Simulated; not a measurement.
# HfInSi in the AlB2 type: lattice stability ahead of a resistivity run

The plan: relax HfInSi in the AlB2 type, check its phonons, and, if the lattice is stable, compute its Eliashberg function and ρ(T).

Method: DFT PBEsol, scalar-relativistic, plane waves, PAW.

Most raw output is cut from this account.

The structure was built from a prototype and need not be the compound's stable phase.

**1. The starting structure**

It takes space group P-6m2 (No. 187, hexagonal). The conventional cell has a = 4.224 Å, b = 4.224 Å, c = 4.436 Å, α = 90.00°, β = 90.00°, γ = 120.00°. Nearest to Hf lie 6 Si at 3.30 Å and 6 In at 3.30 Å. Nearest to Si lie 3 In at 2.44 Å and 6 Hf at 3.30 Å. Nearest to In lie 3 Si at 2.44 Å and 6 Hf at 3.30 Å. Farther neighbours are not listed.

**2. Relaxing cell and atoms**

The structure is brought to rest under this functional.

Contents of input.yaml:

```yaml
crystal:
  lattice:
    - [4.22431, 0.0, 0.0]
    - [-2.11216, 3.65836, 0.0]
    - [0.0, 0.0, 4.43553]
  atoms:
    - { symbol: Hf, position: [0.0, 0.0, 0.0] }
    - { symbol: Si, position: [0.33333333, 0.66666667, 0.5] }
    - { symbol: In, position: [0.66666667, 0.33333333, 0.5] }
kpoints:
  mp_grid: { grid: [9, 9, 8] }
hamiltonian:
  xc: pbesol
scf:
  occupations: { method: gaussian, width: 0.1 }
output:
  forces: true
  stress: true
  eigenvalues: true
relax:
  adjacent_minimum: "off"
  f_tol: 0.005
  max_steps: 80
  cell: { stress_tol: 0.05 }
```

Command:

```console
> dft run input.yaml --threads 4 --pin off --max-ram 10240MiB --backend cpu --events-out ev --progress --plain --runs-dir out
```

Elapsed: 59 s, on 4 threads of Arm Neoverse V1, shared host; peak memory 0.51 GiB.

Relaxation path:

```tsv
step	energy less that of the first step (eV)	largest force component (eV/Å)	pressure (GPa)	volume (Å³)
1	0.0000	0.0000	-6.40	68.55
2	-0.3705	0.0000	-5.00	65.32
3	-0.7039	0.0000	-3.45	62.56
4	-0.9687	0.0000	-1.85	60.23
5	-1.1316	0.0000	0.19	58.08
6	-1.1998	0.0000	0.28	57.38
7	-1.4007	0.0000	0.70	56.20
8	-1.5972	0.0000	2.89	54.63
9	-1.5857	0.0000	-2.14	57.24
10	-1.6349	0.0000	-0.87	56.44
11	-1.6371	0.0000	0.00	56.00
12*	-1.6418	0.0000	0.14	56.00
13	-1.6418	0.0000	0.01	56.07
14*	-1.6419	0.0000	0.01	56.07
```

Relaxation steps marked * repeat the geometry before them on a plane-wave basis chosen anew for their cell, so energy and pressure can jump there. Relaxation step 9 was tried and not accepted.

Forces are held to the 12 operations that the run works with; a distortion that breaks them can't arise in this run.

```tsv
cell as run	before	after	change
a (Å)	4.224	4.737	+12.1 %
b (Å)	4.224	4.737	+12.1 %
c (Å)	4.436	2.885	-35.0 %
volume (Å³/atom)	22.85	18.69	-18.2 %
```

The relaxed structure:

```xyz
3
Lattice="4.7372 0.0000 0.0000 -2.3686 4.1025 0.0000 0.0000 0.0000 2.8853" Properties=species:S:1:pos:R:3 pbc="T T T"
Hf    0.0000    0.0000    0.0000
Si    0.0000    2.7350    1.4427
In    2.3686    1.3675    1.4427
```

This step gave:

- pressure: 0.005841 GPa
- volume per atom: 18.69 Å³
- metallic on mesh: yes
- gap on the k-mesh: 0 eV

The largest force is now zero by symmetry and the largest stress component 0.0081 GPa.

**3. Relaxing cell and atoms**

The cell moved far, so the relaxation is started again from the new cell to confirm it.

input.yaml, the sections that differ from step 2:

```yaml
crystal:
  lattice:
    - [4.7371664583, 3.2372e-06, 0.0]
    - [-2.3685860327, 4.1025048763, 0.0]
    - [0.0, 0.0, 2.8853056921]
  atoms:
    - { symbol: Hf, position: [0.0, 0.0, 0.0] }
    - { symbol: Si, position: [0.3333333333, 0.6666666667, 0.5] }
    - { symbol: In, position: [0.6666666667, 0.3333333333, 0.5] }
kpoints:
  mp_grid: { grid: [9, 9, 10] }
# hamiltonian, scf, output, relax: as in step 2
```

Run time: 18 s. Hardware: 4 threads; peak memory 0.49 GiB.

Relaxation path:

```tsv
step	energy less that of the first step (eV)	largest force component (eV/Å)	pressure (GPa)	volume (Å³)
1	0.0000	0.0000	-0.33	56.07
2	-0.0021	0.0000	0.56	55.63
3	-0.0024	0.0000	-0.20	56.05
4	-0.0025	0.0000	-0.01	55.94
5	-0.0025	0.0000	-0.01	55.94
```

The log counts 1 steps on a newly chosen plane-wave basis, not all of them marked here; energy and pressure can jump at such steps.

```tsv
conventional cell, symmetrised	before	after	change
a (Å)	4.737	4.756	+0.4 %
b (Å)	4.737	4.756	+0.4 %
c (Å)	2.885	2.856	-1.0 %
volume (Å³/atom)	18.69	18.65	-0.2 %
```

The relaxed structure:

```
Hf Si In
1.0
     4.75551    0.00000    0.00000
    -2.37776    4.11839    0.00000
     0.00000    0.00000    2.85638
Hf Si In
1 1 1
Direct
  0.00000 0.00000 0.00000
  0.33333 0.66667 0.50000
  0.66667 0.33333 0.50000
```

Numbers from this step:

- pressure: -0.007820 GPa
- volume per atom: 18.65 Å³

The largest force is now zero by symmetry and the largest stress component 0.019 GPa.

**4. Relaxing tightly for phonons**

No force is left; the cell is relaxed once more with another smearing and tight thresholds.

Contents of input.yaml:

```yaml
crystal:
  lattice:
    - [4.7555145748, 3.2498e-06, 0.0]
    - [-2.3777601018, 4.118394805, 0.0]
    - [0.0, 0.0, 2.8563839977]
  atoms:
    - { symbol: Hf, position: [0.0, 0.0, 0.0] }
    - { symbol: Si, position: [0.3333333333, 0.6666666667, 0.5] }
    - { symbol: In, position: [0.6666666667, 0.3333333333, 0.5] }
kpoints:
  mp_grid: { grid: [6, 6, 10] }
hamiltonian:
  xc: pbesol
scf:
  occupations: { method: methfessel_paxton, width: 0.2 }
output:
  forces: true
  stress: true
  eigenvalues: true
relax:
  adjacent_minimum: "off"
  f_tol: 0.001
  max_steps: 60
  cell: { stress_tol: 0.01 }
```

The job ended after 9.9 s (4 threads; peak memory 0.46 GiB; 37 s of CPU time).

Step by step:

```tsv
step	energy less that of the first step (eV)	largest force component (eV/Å)	pressure (GPa)	volume (Å³)
1	0.0000	0.0000	0.09	55.94
2	-0.0001	0.0000	-0.17	56.06
3	-0.0002	0.0000	0.07	55.94
4	-0.0002	0.0000	0.00	55.98
5	-0.0002	0.0000	0.00	55.98
```

The log counts 1 steps on a newly chosen plane-wave basis, not all of them marked here; energy and pressure can jump at such steps.

```tsv
conventional cell, symmetrised	before	after	change
a (Å)	4.756	4.751	-0.1 %
b (Å)	4.756	4.751	-0.1 %
c (Å)	2.856	2.864	+0.3 %
volume (Å³/atom)	18.65	18.66	+0.1 %
```

Final coordinates:

```cif
data_structure
_symmetry_space_group_name_H-M 'P 1'
_symmetry_Int_Tables_number 1
_cell_length_a 4.7510
_cell_length_b 4.7510
_cell_length_c 2.8635
_cell_angle_alpha 90.000
_cell_angle_beta 90.000
_cell_angle_gamma 120.000
_cell_volume 55.98
loop_
_atom_site_label
_atom_site_type_symbol
_atom_site_fract_x
_atom_site_fract_y
_atom_site_fract_z
_atom_site_occupancy
Hf1 Hf 0.00000 0.00000 0.00000 1
Si2 Si 0.33333 0.66667 0.50000 1
In3 In 0.66667 0.33333 0.50000 1
```

This step gave:

- pressure: -0.001067 GPa
- volume per atom: 18.66 Å³

The largest force is now zero by symmetry and the largest stress component 0.0030 GPa, small enough for phonons.

**5. Phonons by linear response: q 2×2×2, k 4×4×6**

Before any scattering is computed, the phonons show whether the structure is a minimum.

Contents of input.yaml:

```yaml
crystal:
  lattice:
    - [4.7509564213, 3.2467e-06, 0.0]
    - [-2.3754810224, 4.1144473298, 0.0]
    - [0.0, 0.0, 2.8635491278]
  atoms:
    - { symbol: Hf, position: [0.0, 0.0, 0.0] }
    - { symbol: Si, position: [0.3333333333, 0.6666666667, 0.5] }
    - { symbol: In, position: [0.6666666667, 0.3333333333, 0.5] }
kpoints:
  mp_grid: { grid: [4, 4, 6] }
hamiltonian:
  xc: pbesol
scf:
  occupations: { method: methfessel_paxton, width: 0.2 }
output:
  eigenvalues: true
phonons:
  method: dfpt
  qmesh: [2, 2, 2]
  temperatures: { t_max: 1000, t_step: 50 }
  qpath:
    path:
      - [[0.0, 0.0, 0.0], [0.5, 0.0, 0.0], [0.33333333, 0.33333333, 0.0], [0.0, 0.0, 0.0], [0.0, 0.0, 0.5], [0.5, 0.0, 0.5], [0.33333333, 0.33333333, 0.5], [0.0, 0.0, 0.5]]
      - [[0.5, 0.0, 0.5], [0.5, 0.0, 0.0]]
      - [[0.33333333, 0.33333333, 0.5], [0.33333333, 0.33333333, 0.0]]
    npoints: 10
```

The job ended after 56 s (4 threads; peak memory 0.62 GiB).

This step gave:

```yaml
share_of_imaginary_modes_in_the_plain_interpolation_between_solved_wavevectors: 0.1439
highest_frequency_solved_or_plainly_interpolated: 256.7 cm⁻¹
```

Solved on the 2×2×2 mesh alone; all other wavevectors are interpolated. The phonon branches at the labelled points (cm⁻¹):

```tsv
point	branch 1	branch 2	branch 3	branch 4	branch 5	branch 6	branch 7	branch 8	branch 9
Γ	0	0	0	79	89	92	92	189	189
halfway	-52	32	41	86	96	96	108	200	204
M	-69	48	60	84	93	108	109	218	219
halfway	-65	43	65	65	82	108	136	207	227
K	-59	40	44	74	76	109	151	201	231
halfway	-56	31	47	86	87	98	120	199	211
Γ	0	0	0	79	89	92	92	189	189
halfway	26	63	63	104	104	118	145	209	209
A	-73	99	99	102	102	163	189	230	230
halfway	-102	80	83	90	107	169	191	236	240
L	-126	51	69	81	110	176	191	242	251
halfway	-128	-13	74	82	117	176	190	240	254
H	-130	-42	69	88	122	177	190	239	257
halfway	-108	65	85	87	111	170	191	237	244
A	-73	99	99	102	102	163	189	230	230
jump to L	-126	51	69	81	110	176	191	242	251
halfway	-77	-46	74	96	106	138	152	230	234
M	-69	48	60	84	93	108	109	218	219
jump to H	-130	-42	69	88	122	177	190	239	257
halfway	-86	-34	57	76	137	141	149	220	243
K	-59	40	44	74	76	109	151	201	231
```

Lowest modes at the softest wavevector of the mesh. Modes at q = (0.500, 0.500, 0.500), with each element's share of the kinetic energy (negative means imaginary):

```tsv
mode	frequency (cm⁻¹)	Hf %	Si %	In %
1	-126.0	24	76	1
2	50.6	100	0	0
3	68.6	65	23	11
4	81.2	0	15	85
5	110.2	8	4	88
6	176.2	92	0	8
```

Displacements in mode 1 (-126.0 cm⁻¹), the largest set to 1, in the home cell:
```
Hf1  0.19 -0.11  0.00
Si2  0.00  0.00 -1.00
In3  0.00  0.00  0.05
```

Displacements in mode 2 (50.6 cm⁻¹), the largest set to 1, in the home cell:
```
Hf1 0.58 1.00 0.00
Si2 0.00 0.00 0.00
In3 0.00 0.00 0.00
```

Among the solved wavevectors the lowest mode, translations apart, is -126 cm⁻¹, imaginary.

**6. Phonons: q 3×3×2, k 6×6×8**

An imaginary mode on so few k-points may come from the sampling, so the phonons are repeated with another q and k mesh.

input.yaml, as its differences from that of step 5:

```diff
@@ -10,3 +10,3 @@
 kpoints:
-  mp_grid: { grid: [4, 4, 6] }
+  mp_grid: { grid: [6, 6, 8] }
 hamiltonian:
@@ -19,3 +19,3 @@
   method: dfpt
-  qmesh: [2, 2, 2]
+  qmesh: [3, 3, 2]
   temperatures: { t_max: 1000, t_step: 50 }
```

The job ended after 4.2 min (4 threads; peak memory 1.1 GiB; 16 min of CPU time).

This step gave:

```
share of imaginary modes in the plain interpolation between solved wavevectors : 0.1325
highest frequency, solved or plainly interpolated                              : 279.9 cm⁻¹
```

Solved on the 3×3×2 mesh alone; all other wavevectors are interpolated. The phonon branches at the labelled points (cm⁻¹):

```tsv
point	branch 1	branch 2	branch 3	branch 4	branch 5	branch 6	branch 7	branch 8	branch 9
Γ	0	0	0	88	105	112	112	164	164
halfway	-52	23	43	88	93	104	110	193	194
M	-70	38	63	84	91	101	118	207	212
halfway	-57	-3	67	74	82	99	142	203	210
K	-51	-28	71	73	77	97	155	199	208
halfway	-50	-14	48	81	87	104	124	194	200
Γ	0	0	0	88	105	112	112	164	164
halfway	67	67	86	120	120	128	153	213	213
A	78	106	106	112	112	180	193	256	256
halfway	-72	89	101	114	114	179	194	254	256
L	-113	78	90	114	121	182	195	260	262
halfway	-111	69	84	121	131	184	195	254	273
H	-110	64	81	126	138	185	196	254	280
halfway	-83	81	96	117	119	180	194	252	261
A	78	106	106	112	112	180	193	256	256
jump to L	-113	78	90	114	121	182	195	260	262
halfway	-79	-28	97	104	118	141	158	234	236
M	-70	38	63	84	91	101	118	207	212
jump to H	-110	64	81	126	138	185	196	254	280
halfway	-80	50	53	106	142	151	153	232	242
K	-51	-28	71	73	77	97	155	199	208
```

Lowest modes at the softest wavevector of the mesh. The modes at q = (0.333, 0.333, 0.500) (shares of kinetic energy by element, %) (negative means imaginary):

```tsv
mode	frequency (cm⁻¹)	Hf %	Si %	In %
1	-109.8	37	63	0
2	63.5	87	0	13
3	80.6	2	12	85
4	126.1	0	0	100
5	137.7	63	37	0
6	184.8	97	2	1
```

Displacements in mode 1 (-109.8 cm⁻¹), the largest set to 1, in the home cell (x, y, z of the real part, then of the imaginary part):
```
Hf1  0.00 -0.21  0.00  0.21  0.00  0.00
Si2  0.00  0.00 -1.00  0.00  0.00  0.00
In3  0.00  0.00  0.00  0.00  0.00  0.00
```

Displacements in mode 2 (63.5 cm⁻¹), the largest set to 1, in the home cell (x, y, z of the real part, then of the imaginary part):
```
Hf1  0.87  0.50  0.00  0.50 -0.87  0.00
Si2  0.00  0.00  0.00  0.00  0.00  0.00
In3  0.00  0.00  0.68  0.00  0.00  0.00
```

The modes has structure finer than the step of the table below, so its rows give means over 10 cm⁻¹, whole bins alone (the curve runs from -122 to 297 cm⁻¹). Peaks (cm⁻¹: height): Hf -56.4: 0.0119, -24.7: 0.00892, 25.4: 0.00774, 112.4: 0.0228, 157.3: 0.0118, 178.3: 0.0203; In -53.7: 0.00565, 91.3: 0.0303, 115.1: 0.0380, 191.5: 0.0212; Si -103.8: 0.00651, 101.9: 0.0261, 210.0: 0.0269, 252.2: 0.0376.

Phonopy on the run's constants, 13x13x19 mesh, Gaussian sigma 3.0 cm⁻¹. Table of modes by wavenumber; means over each step; values in 1/cm⁻¹/cell:

```tsv
wavenumber (cm⁻¹)	Hf	In	Si
-110	0.00272	8.2e-5	0.00437
-100	0.00392	1.5e-4	0.00592
-90	0.00363	2.1e-4	0.00491
-80	0.00384	3.4e-4	0.00451
-70	0.00540	0.00138	0.00372
-60	0.00988	0.00432	0.00318
-50	0.00928	0.00496	0.00295
-40	0.00502	0.00253	0.00161
-30	0.00624	0.00387	0.00167
-20	0.00680	0.00385	0.00130
-10	0.00294	0.00206	4.5e-4
0	0.00124	7.7e-4	1.3e-4
10	0.00313	0.00161	2.5e-4
20	0.00524	0.00260	7.7e-4
30	0.00568	0.00300	9.7e-4
40	0.00664	0.00328	0.00141
50	0.00815	0.00401	8.1e-4
60	0.0148	0.00802	0.00172
70	0.0171	0.00976	0.00337
80	0.0169	0.0162	0.00687
90	0.0166	0.0287	0.0170
100	0.0165	0.0250	0.0235
110	0.0216	0.0311	0.0165
120	0.0212	0.0321	0.0102
130	0.0151	0.0159	0.00592
140	0.0126	0.0134	0.00329
150	0.00976	0.00953	0.00135
160	0.0102	0.00762	6.9e-4
170	0.0132	0.00799	0.00137
180	0.0167	0.0102	0.00297
190	0.00421	0.0172	0.00594
200	0.00152	0.00906	0.0144
210	0.00101	0.00529	0.0250
220	4.8e-4	0.00336	0.0213
230	2.7e-4	0.00254	0.0198
240	1.7e-4	0.00233	0.0226
250	1.1e-4	0.00274	0.0329
260	5.0e-5	0.00193	0.0172
270	3.7e-5	8.6e-4	0.00578
280	1.5e-5	2.0e-4	0.00126
290	0	1.5e-6	1.4e-5
```

No LO-TO term; unit eigenvectors of the mass-weighted matrix. Modes at Γ, with each element's share of the kinetic energy:

```tsv
mode	frequency (cm⁻¹)	symmetry	Hf %	Si %	In %
1	0.0	unnamed	56	9	36
2	0.0	unnamed	56	9	36
3	0.0	unnamed	56	9	36
4	87.8	A2''	13	33	54
5	105.4	A2''	31	58	10
6	111.8	E'	41	32	27
7	111.8	E'	41	32	27
8	164.5	E'	3	60	37
9	164.5	E'	3	60	37
```

Displacements in mode 4 (87.8 cm⁻¹), the largest set to 1:
```
Hf1  0.00  0.00 -0.25
Si2  0.00  0.00 -1.00
In3  0.00  0.00  0.63
```

Displacements in mode 7 (111.8 cm⁻¹), the largest set to 1:
```
Hf1  0.00  0.45  0.00
Si2  0.00 -1.00  0.00
In3  0.00 -0.46  0.00
```

Among the solved wavevectors the lowest mode, translations apart, is -110 cm⁻¹, imaginary.

**7. Summary of results**

* phonon run of the rows without a label of their own: PBEsol, q 3×3×2, k 6×6×8
* softest mode on the q mesh: -110 cm⁻¹ at q = (0.333, 0.333, 0.5)
* highest frequency, solved or plainly interpolated: 280 cm⁻¹

In words: The lattice is dynamically unstable at this level: a mode at q = (0.333, 0.333, 0.5) is imaginary, 110i cm⁻¹, so no harmonic coupling constant or resistivity is defined for this structure. These meshes are coarse, and single modes of a metal can move by tens of cm⁻¹ with the k mesh. The coarser mesh found an imaginary mode at another wavevector, which this mesh lacks. Spin–orbit coupling, left out here, matters for Hf. The phonon runs are not spin-polarised. The structure was built by hand as an ordered model, and its stability against other phases was not tested.

[Logs are printed without paths, hosts, clocks, repeated set-up lines and the standing remarks that a program may print on its own settings, such as how far it seeks lower states.]

[Hosts, paths, dates, database ids (printed as entryN), source tags and the programs' standing remarks are cut or masked in the printed files.]
